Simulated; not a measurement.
# V(110) / 1 layer Mo(110) / V(110): conductance against the span of the density's k-mesh, part 2 of 2

A convergence study of V(110) / 1 layer Mo(110) / V(110) over the span of the density's k-mesh.

unnamed code; plane-wave DFT, PBE, PAW files; ballistic transport by layer matching (Landauer), zero bias.

So far, junction conductance per cell (G₀): step 4 (rung 3) 1.10; step 5 (k-mesh 11×11×2) 1.11. Also lead conductance per cell (G₀): step 4 1.67; step 5 1.66.

### Step 6. Rung 5

This rung of a ladder sets the span of the density's k-mesh to 40 Å.

Input file input.yaml:

```yaml
crystal:
  lattice:
    - [1.513, -2.1397051199, 0.0]
    - [1.513, 2.1397051199, 0.0]
    - [0.0, 0.0, 21.6641315632]
  atoms:
    - { symbol: V, position: [0.0, 0.0, 0.0493835886] }
    - { symbol: V, position: [0.5, 0.5, 0.1481507657] }
    - { symbol: V, position: [0.0, 0.0, 0.2469179429] }
    - { symbol: V, position: [0.5, 0.5, 0.34568512] }
    - { symbol: Mo, position: [0.0, 0.0, 0.4506164114] }
    - { symbol: V, position: [0.5, 0.5, 0.5555477028] }
    - { symbol: V, position: [0.0, 0.0, 0.65431488] }
    - { symbol: V, position: [0.5, 0.5, 0.7530820571] }
    - { symbol: V, position: [0.0, 0.0, 0.8518492343] }
    - { symbol: V, position: [0.5, 0.5, 0.9506164114] }
kpoints:
  mp_grid: { grid: [17, 17, 2] }
hamiltonian:
  xc: pbe
scf:
  occupations: { method: fermi_dirac, width: 0.1 }
output:
  transmission:
    leads: [[0, 1]]
    kmesh: [20, 20]
    e_range: [-0.27, 0.27]
    de: 0.036
```

On the command line:

```bash
> dft run input.yaml --threads 4 --pin off --max-ram 8192MiB --backend cpu --events-out ev --progress --plain --runs-dir out
```

Numbers of over 12 decimals in the logs are rounded to 6 here.

Output:

```text
[...]
Crystal: 10 atoms, lattice volume = 140.270 Å³
Basis set: ecut = 420 eV, 2735 PW (Γ)
Bands: 79, of which v1, the nominal top of the filled ones, is band 66 counted from 1 (65 counted from 0)
Symmetry: 8 space group operations
[...]
k-points: 162 of 578
[...]
--- Transmission ---
  basis      : 63 plane waves across, 29 finite elements along
  points     : 111, standing for a mesh of 20 x 20
[...]
filled         : 21.5 meV over the level at which it is neutral
    channels       : 1.597500e0 a spin
[...]
slowest decay  : 0.0689 /Å at (-0.2500, 0.1000)
  junction   : crystal 0 to crystal 0, -0.70 to 18.83 Å
    transmission   : 1.094863e0 a spin
[...]
resistance     : 2.5222e-4 Ω µm² beyond half of each lead's own
[key lines of the parts left out:]
SCF converged after 8 iterations
Free energy (F): -31168.071979 eV
Fermi energy:    16.545822 eV
```

It took 77 s on 4 threads of Arm Neoverse V1, shared host; peak memory 1.4 GiB.

Numbers from this step:

| Item | Value |
| --- | --- |
| free energy | -31168.0720 eV |
| energy at zero smearing | -31167.8051 eV |
| step of the lead's potential | 0.5 meV |
| lead conductance per cell | 1.660 G₀ |
| estimated errors of the junction's conductance | 0.2, 0, 8.4, 0.6, 1.6 % (energy step, band edges, k-mesh, leads' steps, distance from neutral) |
| area resistance that the stack adds (contact term taken off, spin by spin) | 0.2522 fΩ m² |

The conductance of the junction is 1.3e15 S/m², 0.030 % under the 1.3e15 S/m² of the last finished run, within the error estimates, leads' steps apart, of 8.4 and 8.4 %.

### Step 7. Rung 6

This rung of a ladder sets the span of the density's k-mesh to 60 Å.

Changes to input.yaml since step 6:

```diff
@@ -17,3 +17,3 @@
 kpoints:
-  mp_grid: { grid: [17, 17, 2] }
+  mp_grid: { grid: [25, 25, 3] }
 hamiltonian:
```

Output:

```text
[...]
Crystal: 10 atoms, lattice volume = 140.270 Å³
Basis set: ecut = 420 eV, 2735 PW (Γ)
Bands: 79, of which v1, the nominal top of the filled ones, is band 66 counted from 1 (65 counted from 0)
Symmetry: 8 space group operations
[...]
k-points: 338 of 1875
[...]
--- Transmission ---
  basis      : 63 plane waves across, 29 finite elements along
  points     : 111, standing for a mesh of 20 x 20
[...]
filled         : 22.0 meV over the level at which it is neutral
    channels       : 1.597500e0 a spin
[...]
slowest decay  : 0.0697 /Å at (-0.2500, 0.1000)
  junction   : crystal 0 to crystal 0, -0.70 to 18.83 Å
    transmission   : 1.094679e0 a spin
[...]
resistance     : 2.5226e-4 Ω µm² beyond half of each lead's own
[key lines of the parts left out:]
SCF converged after 8 iterations
Free energy (F): -31168.072680 eV
Fermi energy:    16.546853 eV
```

It took 1.8 min on 4 threads; peak memory 2.4 GiB; 6.9 min of CPU time.

This step gave:

```yaml
free_energy: -31168.0727 eV
energy_at_zero_smearing: -31167.8071 eV
ballistic_conductance_of_the_lead: 1.98e15 S/m²
lead_conductance_per_cell: 1.659 G₀
junction_conductance_per_cell: 1.105 G₀
estimated_errors_of_the_junction_s_conductance: 0.1, 0, 8.4, 0.3, 1.7 % (energy step, band edges, k-mesh, leads' steps, distance from neutral)
area_resistance_that_the_stack_adds_contact_term_taken_off_spin_by_spin: 0.2523 fΩ m²
```

Per spin. Transmission, zone mean against energy, zero at the Fermi level:

```
energy (eV)  transmission, zone mean
     -0.270                     1.16
     -0.234                     1.26
     -0.198                     1.26
     -0.162                     1.23
     -0.126                     1.21
     -0.090                     1.18
     -0.054                     1.16
     -0.018                     1.11
      0.018                     1.09
      0.054                     1.07
      0.090                     1.04
      0.126                     1.02
      0.162                    0.999
      0.198                    0.973
      0.234                    0.943
      0.270                    0.903
```

The conductance of the junction is 1.3e15 S/m², 0.053 % under the 1.3e15 S/m² of the last finished run, within the error estimates, leads' steps apart, of 8.4 and 8.4 %.

### Step 8. The ladder

Times are for 4 threads of Arm Neoverse V1, shared host. The runs compared:

```
no.  rung (Å)  conductance of the junction (S/m²)  area resistance that the stack adds (contact term taken off, spin by spin) (fΩ m²)     time  memory (GiB)
  1        18                             1.32e15                                                                              0.2573     47 s          0.64
  2        27                             1.32e15                                                                              0.2518     58 s          0.92
  3        40                             1.32e15                                                                              0.2522     77 s           1.4
  4        60                             1.32e15                                                                              0.2523  1.8 min           2.4
```

The runs together. Transmission, zone mean against energy, zero at the Fermi level:

```
energy (eV)     18     27     40     60
     -0.270   1.15   1.17   1.17   1.16
     -0.234   1.23   1.26   1.26   1.26
     -0.198   1.25   1.26   1.26   1.26
     -0.162   1.22   1.23   1.23   1.23
     -0.126   1.20   1.21   1.21   1.21
     -0.090   1.16   1.18   1.17   1.18
     -0.054   1.15   1.16   1.16   1.16
     -0.018   1.11   1.11   1.11   1.11
      0.018   1.09   1.09   1.09   1.09
      0.054   1.06   1.07   1.07   1.07
      0.090   1.03   1.04   1.04   1.04
      0.126   1.02   1.02   1.02   1.02
      0.162  0.997   1.00  1.000  0.999
      0.198  0.970  0.974  0.974  0.973
      0.234  0.939  0.944  0.943  0.943
      0.270  0.899  0.905  0.905  0.903
```

### Step 9. Results

* conductance, span of the density's k-mesh 18: 1.317×10¹⁵ S/m²
* conductance, span of the density's k-mesh 27: 1.324×10¹⁵ S/m²
* conductance, span of the density's k-mesh 40: 1.323×10¹⁵ S/m²
* conductance, span of the density's k-mesh 60: 1.323×10¹⁵ S/m²

**Reading.** Over the ladder the conductance spans 2.2 %. Distance from the last rung (60, 1.8 min): 8: 2.0 % in 44 s; 12: 2.1 % in 45 s; 18: 0.39 % in 47 s; 27: 0.083 % in 58 s; 40: 0.053 % in 77 s. From 18 on, every rung lies within 2 % of the last, at 43 % of its time. The area resistance, a difference of two terms and so more sensitive, spans 0.252 to 0.257 fΩ m² over the rungs at advised settings. The last rung is a reference, not a proven limit, and errors from the settings that all rungs share don't show in this ladder. Among the rungs at advised settings, the program's error estimate for the conductance, leads' steps apart, is near 8.4 %. Mo(110) is compressed by 3.8 % in plane to fit V(110).

[Logs are printed without paths, hosts, clocks, repeated set-up lines and the standing remarks that a program may print on its own settings, such as how far it seeks lower states.]

[Hosts, paths, dates, database ids (printed as entryN), source tags and the programs' standing remarks are cut or masked in the printed files.]
